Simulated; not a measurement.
# Phonon-limited resistivity of Y2NO2 MXene sheet

Wanted: the electron–phonon coupling λ, α²F(ω) and the phonon-limited resistivity of Y2NO2 MXene sheet, on meshes from cheap to dear.

Method: DFT PBEsol, scalar-relativistic, plane waves, PAW.

## (1) Set-up

The cell holds 5 atoms: 2 O, 2 Y and 1 N. Its edges and angles: a = 3.600 Å, b = 3.600 Å, c = 17.400 Å, α = 90.0°, β = 90.0°, γ = 120.0°. Vacuum lies along c.

## (2) Rough relaxation

Large forces or a large pressure at the start call for a first relaxation with loose thresholds.

input.yaml

```yaml
crystal:
  lattice:
    - [3.6, 0.0, 0.0]
    - [-1.8, 3.11769, 0.0]
    - [0.0, 0.0, 17.4]
  atoms:
    - { symbol: O, position: [0.0, 0.0, 0.37356322] }
    - { symbol: "Y", position: [0.33333333, 0.66666667, 0.43390805] }
    - { symbol: "N", position: [0.66666667, 0.33333333, 0.5] }
    - { symbol: "Y", position: [0.0, 0.0, 0.56609195] }
    - { symbol: O, position: [0.33333333, 0.66666667, 0.62643678] }
  periodic: [true, true, false]
kpoints:
  mp_grid: { grid: [6, 6, 1] }
hamiltonian:
  xc: pbesol
scf:
  occupations: { method: gaussian, width: 0.1 }
output:
  forces: true
  stress: true
  eigenvalues: true
relax:
  adjacent_minimum: "off"
  f_tol: 0.05
  max_steps: 80
  cell: { stress_2d_tol: 0.02 }
```

On the command line:

```
$ dft run input.yaml --threads 4 --pin off --max-ram 16384MiB --backend cpu --events-out ev --progress --plain --runs-dir out
```

Numbers of over 12 decimals in the logs are rounded to 6 here.

Log:

```text
Warning: crystal.periodic: the lattice vector that does not repeat stood 0.000° off the slab's normal, 17.400 Å along it as the deck builds it. The run solves the slab on a vector along the normal, 32.600 Å long, with every atom where it was (on the deck's vector they left 13.00 Å outside them, and the widest stretch free of ions among them is 1.15 Å). A fractional position that the run reports is one of the run's ce [...]
The last accepted step is kept in <dir> (removed where the run ends without a failure and the disk answers)
crystal.periodic: the lattice vector that does not repeat stood 0.000° off the slab's normal, 17.400 Å along it as the deck builds it. The run solves the slab on a vector along the normal, 32.600 Å long, with every atom where it was (on the deck's vector they left 13.00 Å outside them, and the widest stretch free of ions among them is 1.15 Å). A fractional position that the run reports is one of the run's cell, which [...]
Engine: dft, aarch64-unknown-linux-gnu
Pseudopotentials: kind: paw
Pseudopotential: O, paw, valence charge 6, recommended cutoff 420 eV (normal), O.paw
Pseudopotential: Y, paw, valence charge 11, recommended cutoff 420 eV (normal), Y.paw
Pseudopotential: N, paw, valence charge 5, recommended cutoff 420 eV (normal), N.paw
Functional definition: PBEsol
  exchange = pbesol_x
  correlation = pbesol_c
Crystal: 5 atoms, lattice volume = 365.892 Å³
Basis set: ecut = 420 eV, 7021 PW (Γ), exchange–correlation on 50×50×450 points (8 copies of the dense FFT grid, shifted against one another)
Bands: 25, of which v1, the nominal top of the filled ones, is band 20 counted from 1 (19 counted from 0)
Symmetry: 12 space group operations
Space group: P-3m1 (ITA 164), of the structure as read, at distance tolerance 7.2e-5 Å
k-points: 7 of 36
Non-local potential: O, projectors of the file, l = 0: 2, l = 1: 2, l = 2: 1
Non-local potential: Y, projectors of the file, l = 0: 3, l = 1: 2, l = 2: 2, l = 3: 1
Non-local potential: N, projectors of the file, l = 0: 2, l = 1: 2, l = 2: 1
PAW form: soft (Blöchl's): semilocal exchange-correlation on the pseudo side does not see the compensation charge
PAW frozen core: O, regenerated for the run's functional, and the local potential with it (the file was generated under x = pbe(κ = 0.804, μ = 0.219515), c = pbe(β = 0.066725))
PAW frozen core: Y, regenerated for the run's functional, and the local potential with it (the file was generated under x = pbe(κ = 0.804, μ = 0.219515), c = pbe(β = 0.066725))
PAW frozen core: N, regenerated for the run's functional, and the local potential with it (the file was generated under x = pbe(κ = 0.804, μ = 0.219515), c = pbe(β = 0.066725))
PAW one-centre angular grid: O, 110 points (default); XC on 64 Gauss nodes
PAW one-centre angular grid: Y, 590 points (default); XC on 64 Gauss nodes
PAW one-centre angular grid: N, 110 points (default); XC on 64 Gauss nodes
Initial density: superposition of atomic densities (neutral atoms: chi_scale 0, normalization atom), corrected by the library's trained network
Initial wavefunctions: pseudopotential atomic-orbital guess
Functional: x = pbesol(κ = 0.804, μ = 0.123457), c = pbesol(β = 0.046)
SCF iter   1: F=—  HF=-9095.340174 eV  |F-HF|=—  |Δ(HF+E_count)|=         —  Δρ=7.36e-3  dr2=2.46e-1  ethr=1.77e-3  ⟨swp⟩=10.7  Hψ=1303  notcnv=0
preconditioner: auto → LDOS  [metal: Δε(μ)=0.067 eV  Ē_g=14.912 eV  σ=0.100 eV  W_gap=0.35  n_scr=18 (ndim 8)  ℏωp=11.5 eV  f_vac=0.775  D(μ)=6.32/eV (n_scr^D=18)  β→1.0]
SCF iter   2: F=—  HF=-9095.299571 eV  |F-HF|=—  |Δ(HF+E_count)|=   4.06e-2  Δρ=2.86e-3  dr2=3.75e-2  ethr=6.30e-4  ⟨swp⟩=2.4  Hψ=336  notcnv=0  defer=7
SCF iter   3: F=—  HF=-9095.300925 eV  |F-HF|=—  |Δ(HF+E_count)|=   1.35e-3  Δρ=1.82e-3  dr2=2.58e-2  ethr=9.63e-5  ⟨swp⟩=2.3  Hψ=261  notcnv=0  defer=7
SCF iter   4: F=—  HF=-9095.298796 eV  |F-HF|=—  |Δ(HF+E_count)|=   2.13e-3  Δρ=1.05e-3  dr2=8.13e-3  ethr=6.61e-5  ⟨swp⟩=1.1  Hψ=179  notcnv=0  defer=7
SCF iter   5: F=—  HF=-9095.298341 eV  |F-HF|=—  |Δ(HF+E_count)|=   4.55e-4  Δρ=3.73e-4  dr2=6.50e-4  ethr=2.08e-5  ⟨swp⟩=2.7  Hψ=249  notcnv=0  defer=7
SCF iter   6: F=—  HF=-9095.298309 eV  |F-HF|=—  |Δ(HF+E_count)|=   3.23e-5  Δρ=9.85e-5  dr2=3.48e-5  ethr=1.67e-6  ⟨swp⟩=3.1  Hψ=345  notcnv=0  defer=7
SCF iter   7: F=—  HF=-9095.298272 eV  |F-HF|=—  |Δ(HF+E_count)|=   3.70e-5  Δρ=2.45e-5  dr2=3.69e-6  ethr=8.92e-8  ⟨swp⟩=3.4  Hψ=423  notcnv=0  defer=7
SCF iter   8: F=—  HF=-9095.298271 eV  |F-HF|=—  |Δ(HF+E_count)|=   2.87e-7  Δρ=5.49e-6  dr2=1.37e-7  ethr=9.46e-9  ⟨swp⟩=2.9  Hψ=371  notcnv=0  defer=7
SCF iter   9: F=-9095.298272 eV  HF=-9095.298272 eV  |F-HF|=2.73e-8  |Δ(HF+E_count)|=   1.73e-7  Δρ=1.29e-6  dr2=1.15e-8  ethr=2.56e-10  ⟨swp⟩=18.1  Hψ=1134  notcnv=0
SCF 1 converged in 9 iterations: F = -9095.298272 eV  dr2 = 1.15e-8
  greatest PAW one-centre occupation: 0.993 electrons in one spin orbital (limit 2), on the Y atom at site 3 (counted from 0), in its partial waves of l = 0
relax step   1: F+E_penalty+E_count = -9095.29827165 eV  Δ(F+E_penalty+E_count) = +0.000e0 eV  max|allowed force component| = 5.321e0 eV/Å  Δτ_max = 0.0000 Å  P = -3.166 N/m  Ω = 365.892 Å³  fix = [c, alpha, beta]  reactions: c -0.000 N/m  (9 SCF iters, dr2 threshold 1.00e-7 eV, accepted)
Crystal: 5 atoms, lattice volume = 364.992 Å³
Basis set: ecut = 420 eV, 7009 PW (Γ), exchange–correlation on 50×50×450 points (8 copies of the dense FFT grid, shifted against one another)
Initial density: handed on by an earlier stage of this run
Initial wavefunctions: those handed on with the density
SCF iter   1: F=—  HF=-9097.027250 eV  |F-HF|=—  |Δ(HF+E_count)|=         —  Δρ=1.72e-2  dr2=1.40e0  ethr=3.10e-3  ⟨swp⟩=12.6  Hψ=1088  notcnv=0
preconditioner: auto → LDOS  [metal: Δε(μ)=0.108 eV  Ē_g=15.376 eV  σ=0.100 eV  W_gap=0.46  n_scr=18 (ndim 8)  ℏωp=11.5 eV  f_vac=0.763  D(μ)=5.24/eV (n_scr^D=16)  β→1.0]
SCF iter   2: F=—  HF=-9096.842294 eV  |F-HF|=—  |Δ(HF+E_count)|=   1.85e-1  Δρ=8.56e-3  dr2=4.94e-1  ethr=3.10e-3  ⟨swp⟩=2.1  Hψ=310  notcnv=0  defer=6
SCF iter   3: F=—  HF=-9096.808962 eV  |F-HF|=—  |Δ(HF+E_count)|=   3.33e-2  Δρ=6.57e-3  dr2=3.00e-1  ethr=1.27e-3  ⟨swp⟩=2.6  Hψ=220  notcnv=0  defer=7
SCF iter   4: F=—  HF=-9096.777046 eV  |F-HF|=—  |Δ(HF+E_count)|=   3.19e-2  Δρ=2.26e-3  dr2=1.02e-2  ethr=7.68e-4  ⟨swp⟩=2.7  Hψ=296  notcnv=0  defer=7
SCF iter   5: F=—  HF=-9096.775353 eV  |F-HF|=—  |Δ(HF+E_count)|=   1.69e-3  Δρ=5.86e-4  dr2=8.95e-4  ethr=2.61e-5  ⟨swp⟩=3.1  Hψ=398  notcnv=0  defer=7
[...]
SCF iter   9: F=-9097.036428 eV  HF=-9097.036428 eV  |F-HF|=5.07e-7  |Δ(HF+E_count)|=   4.18e-6  Δρ=9.56e-6  dr2=1.94e-7  ethr=1.28e-9  ⟨swp⟩=19.9  Hψ=1218  notcnv=0
iter 10 did not close the SCF: its close was put off until two iterations running show no level that it waits for move by more than its bar (scf_convergence_deferred on its scf_iter line)
SCF iter  10: F=-9097.036428 eV  HF=-9097.036428 eV  |F-HF|=2.79e-8  |Δ(HF+E_count)|=   5.28e-7  Δρ=2.71e-6  dr2=2.86e-8  ethr=4.98e-10  ⟨swp⟩=4.9  Hψ=757  notcnv=0
SCF iter  11: F=-9097.036428 eV  HF=-9097.036428 eV  |F-HF|=4.55e-9  |Δ(HF+E_count)|=   4.41e-8  Δρ=3.61e-7  dr2=2.72e-10  ethr=7.33e-11  ⟨swp⟩=3.1  Hψ=597  notcnv=0
SCF 3 converged in 11 iterations: F = -9097.036428 eV  dr2 = 2.72e-10
relax step   3: F+E_penalty+E_count = -9097.03642834 eV  Δ(F+E_penalty+E_count) = -2.612e-1 eV  max|allowed force component| = 2.084e-1 eV/Å  Δτ_max = 0.1721 Å  P = +0.463 N/m  Ω = 344.220 Å³  energy of the carried Pulay correction = +1.334e-2 eV  fix = [c, alpha, beta]  reactions: c +0.000 N/m  (11 SCF iters, dr2 threshold 5.00e-7 eV, accepted)
[...]
relax step   4: F+E_penalty+E_count = -9097.04268221 eV  Δ(F+E_penalty+E_count) = -6.254e-3 eV  max|allowed force component| = 6.079e-2 eV/Å  Δτ_max = 0.0507 Å  P = +0.364 N/m  Ω = 347.486 Å³  energy of the carried Pulay correction = +1.127e-2 eV  fix = [c, alpha, beta]  reactions: c +0.000 N/m  (8 SCF iters, dr2 threshold 5.00e-7 eV, accepted)
[...]
relax step   5: F+E_penalty+E_count = -9097.04328533 eV  Δ(F+E_penalty+E_count) = -6.031e-4 eV  max|allowed force component| = 2.528e-2 eV/Å  Δτ_max = 0.0128 Å  P = +0.008 N/m  Ω = 347.683 Å³  energy of the carried Pulay correction = +1.115e-2 eV  fix = [c, alpha, beta]  reactions: c +0.000 N/m  (7 SCF iters, dr2 threshold 2.31e-7 eV, accepted)
[...]
relax step   6: F+E_penalty+E_count = -9097.03507326 eV  Δ(F+E_penalty+E_count) = +8.212e-3 eV  max|allowed force component| = 2.524e-2 eV/Å  Δτ_max = 0.0000 Å  P = -0.160 N/m  Ω = 347.683 Å³  fix = [c, alpha, beta]  reactions: c -0.000 N/m  stress off target by 1.60e-1 N/m on what of the cell is left free  SCF on the basis re-selected at this cell (its energy is not comparable with the rows above)  (9 SCF iters)
[...]
relax step   7: F+E_penalty+E_count = -9097.03548556 eV  Δ(F+E_penalty+E_count) = -4.123e-4 eV  max|allowed force component| = 3.957e-4 eV/Å  Δτ_max = 0.0017 Å  P = -0.002 N/m  Ω = 347.214 Å³  energy of the carried Pulay correction = +2.909e-4 eV  fix = [c, alpha, beta]  reactions: c -0.000 N/m  (6 SCF iters, dr2 threshold 3.10e-8 eV, accepted)
iter 1 solved again at ethr=2.94e-7 eV; its pass at ethr=3.10e-3 eV (dr2=1.15e-4 eV) is discarded
SCF iter   1: F=—  HF=-9097.035194 eV  |F-HF|=—  |Δ(HF+E_count)|=         —  Δρ=5.22e-6  dr2=3.06e-8  ethr=2.94e-7  ⟨swp⟩=5.4  Hψ=1933  notcnv=0
eigensolver tolerance schedule: the retry pair's looser diagonalisation over-reported the residual by 3756.17 of it (diagonalisation noise at 0.55 of the residual, at the tolerance the schedule requests for it); recorded, not acted on — ethr = c·dr2/N_el stays at c = 1.0e-1
SCF iter   2: F=—  HF=-9097.035206 eV  |F-HF|=—  |Δ(HF+E_count)|=   1.23e-5  Δρ=2.33e-6  dr2=1.07e-8  ethr=7.84e-11  ⟨swp⟩=5.1  Hψ=648  notcnv=0
SCF iter   3: F=—  HF=-9097.035206 eV  |F-HF|=—  |Δ(HF+E_count)|=   7.64e-8  Δρ=7.28e-7  dr2=3.36e-9  ethr=2.75e-11  ⟨swp⟩=3.7  Hψ=384  notcnv=0
SCF iter   4: F=—  HF=-9097.035206 eV  |F-HF|=—  |Δ(HF+E_count)|=   1.06e-9  Δρ=4.89e-7  dr2=1.24e-9  ethr=8.60e-12  ⟨swp⟩=1.4  Hψ=181  notcnv=0
SCF iter   5: F=—  HF=-9097.035206 eV  |F-HF|=—  |Δ(HF+E_count)|=   2.60e-8  Δρ=2.84e-7  dr2=4.86e-10  ethr=3.18e-12  ⟨swp⟩=2.0  Hψ=256  notcnv=0
SCF iter   6: F=—  HF=-9097.035206 eV  |F-HF|=—  |Δ(HF+E_count)|=   3.71e-9  Δρ=4.67e-8  dr2=5.86e-12  ethr=1.25e-12  ⟨swp⟩=2.6  Hψ=251  notcnv=0
SCF iter   7: F=-9097.035206 eV  HF=-9097.035206 eV  |F-HF|=3.64e-12  |Δ(HF+E_count)|=  4.78e-10  Δρ=1.50e-8  dr2=7.52e-13  ethr=1.00e-12  ⟨swp⟩=13.0  Hψ=1205  notcnv=0
SCF 8 converged in 7 iterations: F = -9097.035206 eV  dr2 = 7.52e-13
relax step   8: F+E_penalty+E_count = -9097.03520600 eV  Δ(F+E_penalty+E_count) = +2.796e-4 eV  max|allowed force component| = 4.658e-4 eV/Å  Δτ_max = 0.0000 Å  P = -0.005 N/m  Ω = 347.214 Å³  fix = [c, alpha, beta]  reactions: c -0.000 N/m  stress off target by 5.40e-3 N/m on what of the cell is left free  SCF on the basis re-selected at this cell (its energy is not comparable with the rows above)  (7 SCF iters)
basis re-selected at this cell: Δ(F+E_penalty+E_count) = +2.796e-4 eV, ΔP = -0.004 N/m vs the last step (what re-selecting the basis moved, of the pressure what is left beyond the Pulay correction that the steps carried, after the strain that the cell walked since its last selection, with what the two solves' SCF thresholds leave and, on support functions, any second-order correction that the steps lacked; it is no m [...]
SCF converged after 7 iterations
Free energy (F): -9097.035206 eV
Harris-Foulkes:  -9097.035206 eV  (|F-HF|=3.64e-12)
Internal energy: -9097.020527 eV  (E = F + TS)
E sigma→0 (E₀):  -9097.027866 eV
Entropy (-TS):   -0.014679 eV (-2.936 meV/atom)
Fermi energy:    -6.561923 eV
--- Per-component energies (eV) ---
  E_band       = -761.085771
  E_kinetic    = 1091.161497
  E_local      = -81082.023087  (includes V_loc(G=0)·N_el)
  E_nonlocal   = 245.253280
  E_hartree    = 39922.887310
  E_xc         = -551.205025
  E_vxc        = -662.582880  (∫ρ·V_xc dr)
  E_paw        = -5973.091370  (= ΣΔE_a)
  E_vpaw       = -198.674105  (= ΣTr[D̂ρ^β])
  E_aug_tail   = 0.004950  (compensation charges beyond the density's cutoff)
  E_ewald      = 37249.595698
  E_core_change = 0.396220  (= ΣΔE_core)
  E_smearing   = -0.014679  (= −TS)
  E_closure    = 0.000000  (closes the sum)
  Σ components = -9097.035206   (vs F -9097.035206, Δ=0.00e0)
--- Forces (eV/Å), atoms counted from 1 ---
  atom   1  O      0.00000000     0.00000000     0.00033593
  atom   2  Y     -0.00000000    -0.00000000    -0.00046581
  atom   3  N     -0.00000000     0.00000000     0.00000000
  atom   4  Y      0.00000000     0.00000000     0.00046581
  atom   5  O      0.00000000    -0.00000000    -0.00033593
  max |Σ_I F_I| component: 2.78e-17 eV/Å
--- 2D stress c σ (N/m, compression-positive) ---
       -0.005398      -0.000000      -0.000000
       -0.000000      -0.005398      -0.000000
       -0.000000      -0.000000      -0.000000
  P = ½ c Tr σ = -0.0054 N/m
--- Band table (eV; the first three rows and the last of 7) ---
  k-point 0: bands = [... 16 lower, -8.2834, -6.7688, -6.1264, -6.1264, -1.8653 (-1.8653°), -1.0776, -1.0776, -1.0734, ... 1 higher]
  k-point 1: bands = [... 16 lower, -8.1947, -6.9095, -6.4738, -6.4067, -1.8955, -0.9174 (-0.9174°), -0.7804, -0.5593, ... 1 higher]
  k-point 2: bands = [... 16 lower, -7.8925, -7.1785, -6.7499, -6.6929, -2.0253, -0.5780, -0.2357, 0.0106, ... 1 higher]
  k-point 6: bands = [... 16 lower, -7.9781, -7.5367, -6.9686, -6.9686, -1.5967, -0.6410, -0.6410, -0.5506, ... 1 higher]
  ° read free of the cell's end (the report's vacuum.weakly_bound_levels)
--- Relaxed structure (6 steps of the walk, 6 accepted, 2 SCFs on fresh bases) ---
  F+E_penalty+E_count = -9097.03520600 eV   max|allowed force component| = 4.658e-4 eV/Å   (the final SCF, on the basis selected at the relaxed cell)
  cell:  # Å, volume = 347.2136 Å³
    - [3.506907, 0, 0]
    - [-1.753453, 3.037070, 0]
    - [0, 0, 32.599999888]
  atoms:
    - { symbol: O, position: [-3.7007434119706026e-17, -4.070817762473445e-17, 0.197187] }
    - { symbol: Y, position: [0.333333, 0.666667, 0.220623] }
    - { symbol: N, position: [0.666667, 0.333333, 0.266871] }
    - { symbol: Y, position: [-3.7007434119706026e-17, -4.070817762473445e-17, 0.313120] }
    - { symbol: O, position: [0.333333, 0.666667, 0.336555] }
```

It took 14 s on 4 threads of Arm Neoverse V1, shared host; peak memory 0.68 GiB.

This run has no spin polarisation although its electron count is odd.

Relaxation path:

```
step  energy less that of the first step (eV)  largest force component (eV/Å)  volume (Å³)
   1                                   0.0000                          5.3211       365.89
   2                                  -1.4770                          1.4680       364.99
   3                                  -1.7382                          0.2084       344.22
   4                                  -1.7444                          0.0608       347.49
   5                                  -1.7450                          0.0253       347.68
  6*                                  -1.7368                          0.0252       347.68
   7                                  -1.7372                          0.0004       347.21
  8*                                  -1.7369                          0.0005       347.21
```

Relaxation steps marked * repeat the geometry before them on a plane-wave basis chosen anew for their cell, so energy and pressure can jump there.

The run keeps the 12 symmetry operations that it works with, so distortions that break them were not tested.

```
cell as run  before  after  change
      a (Å)   3.600  3.507  -2.6 %
      b (Å)   3.600  3.507  -2.6 %
```

The atoms that moved most (Å, along periodic axes as changes of fractional coordinates times the final cell, across vacuum about the mean position):

```
atom     dx     dy      dz  length
  Y2  0.000  0.000  -0.358   0.358
  Y4  0.000  0.000   0.358   0.358
  O5  0.000  0.000   0.072   0.072
  O1  0.000  0.000  -0.072   0.072
```

The relaxed structure:

```xyz
5
Lattice="3.5069 0.0000 0.0000 -1.7535 3.0371 0.0000 0.0000 0.0000 32.6000" Properties=species:S:1:pos:R:3
O     0.0000    0.0000    6.4283
Y     0.0000    2.0247    7.1923
N     1.7535    1.0124    8.7000
Y     0.0000    0.0000   10.2077
O     0.0000    2.0247   10.9717
```

This step gave:

| Property | Result |
| --- | --- |
| metallic on mesh | yes |
| gap on the k-mesh | 0 eV |

The relaxation ends with a largest force component of 4.7e-4 eV/Å.

## (3) Relaxing cell and atoms

The structure is brought to rest under this functional.

input.yaml

```yaml
crystal:
  lattice:
    - [3.5069069057, 0.0, 0.0]
    - [-1.7534534529, 3.0370704691, 0.0]
    - [0.0, 0.0, 32.599999888]
  atoms:
    - { symbol: O, position: [0.0, 0.0, 0.1971869828] }
    - { symbol: "Y", position: [0.3333333333, 0.6666666667, 0.2206225842] }
    - { symbol: "N", position: [0.6666666667, 0.3333333333, 0.2668711666] }
    - { symbol: "Y", position: [0.0, 0.0, 0.3131197489] }
    - { symbol: O, position: [0.3333333333, 0.6666666667, 0.3365553503] }
  periodic: [true, true, false]
kpoints:
  mp_grid: { grid: [9, 9, 1] }
hamiltonian:
  xc: pbesol
scf:
  occupations: { method: gaussian, width: 0.1 }
output:
  forces: true
  stress: true
  eigenvalues: true
relax:
  adjacent_minimum: "off"
  f_tol: 0.005
  max_steps: 80
  cell: { stress_2d_tol: 0.02 }
```

Log:

```text
[the first part of the log is left out]
  E_smearing   = -0.023407  (= −TS)
  E_closure    = 0.000000  (closes the sum)
  Σ components = -9097.022343   (vs F -9097.022343, Δ=0.00e0)
--- Forces (eV/Å), atoms counted from 1 ---
  atom   1  O     -0.00000000    -0.00000000     0.00019615
  atom   2  Y      0.00000000     0.00000000    -0.00012633
  atom   3  N      0.00000000     0.00000000     0.00000000
  atom   4  Y     -0.00000000    -0.00000000     0.00012633
  atom   5  O      0.00000000     0.00000000    -0.00019615
[...]
° read free of the cell's end (the report's vacuum.weakly_bound_levels)
--- Relaxed structure (5 steps of the walk, 5 accepted, 1 SCFs on fresh bases) ---
[...]
cell:  # Å, volume = 347.6876 Å³
    - [3.509300, 2.8887311871446564e-11, 0]
    - [-1.754650, 3.039143, 0]
    - [0, 0, 32.599999888]
  atoms:
    - { symbol: O, position: [0, -2.7385501275627385e-17, 0.197347] }
    - { symbol: Y, position: [0.333333, 0.666667, 0.220619] }
    - { symbol: N, position: [0.666667, 0.333333, 0.266871] }
    - { symbol: Y, position: [0, -2.7385501275627385e-17, 0.313124] }
    - { symbol: O, position: [0.333333, 0.666667, 0.336396] }
[key lines of the parts left out:]
P = ½ c Tr σ = 0.0024 N/m
```

Elapsed: 16 s, on 4 threads; peak memory 0.71 GiB; 57 s of CPU time.

The steps of the relaxation:

```
step  energy less that of the first step (eV)  largest force component (eV/Å)  volume (Å³)
   1                                   0.0000                          0.0327       347.21
   2                                   0.0003                          0.0155       347.98
   3                                   0.0001                          0.0084       347.69
   4                                   0.0001                          0.0088       347.73
   5                                   0.0001                          0.0002       347.69
   6                                  -0.0002                          0.0002       347.69
```

The log counts 1 steps on a newly chosen plane-wave basis, not all of them marked here; energy and pressure can jump at such steps.

```
cell as run  before  after  change
      a (Å)   3.507  3.509  +0.1 %
      b (Å)   3.507  3.509  +0.1 %
```

The relaxed structure:

```xyz
5
Lattice="3.5093 0.0000 0.0000 -1.7546 3.0391 0.0000 0.0000 0.0000 32.6000" Properties=species:S:1:pos:R:3
O     0.0000    0.0000    6.4335
Y     0.0000    2.0261    7.1922
N     1.7546    1.0130    8.7000
Y     0.0000    0.0000   10.2078
O     0.0000    2.0261   10.9665
```

(Part 1 of 3 ends here.)

[Logs are printed without paths, hosts, clocks, repeated set-up lines and the standing remarks that a program may print on its own settings, such as how far it seeks lower states.]

[Hosts, paths, dates, database ids (printed as entryN), source tags and the programs' standing remarks are cut or masked in the printed files.]
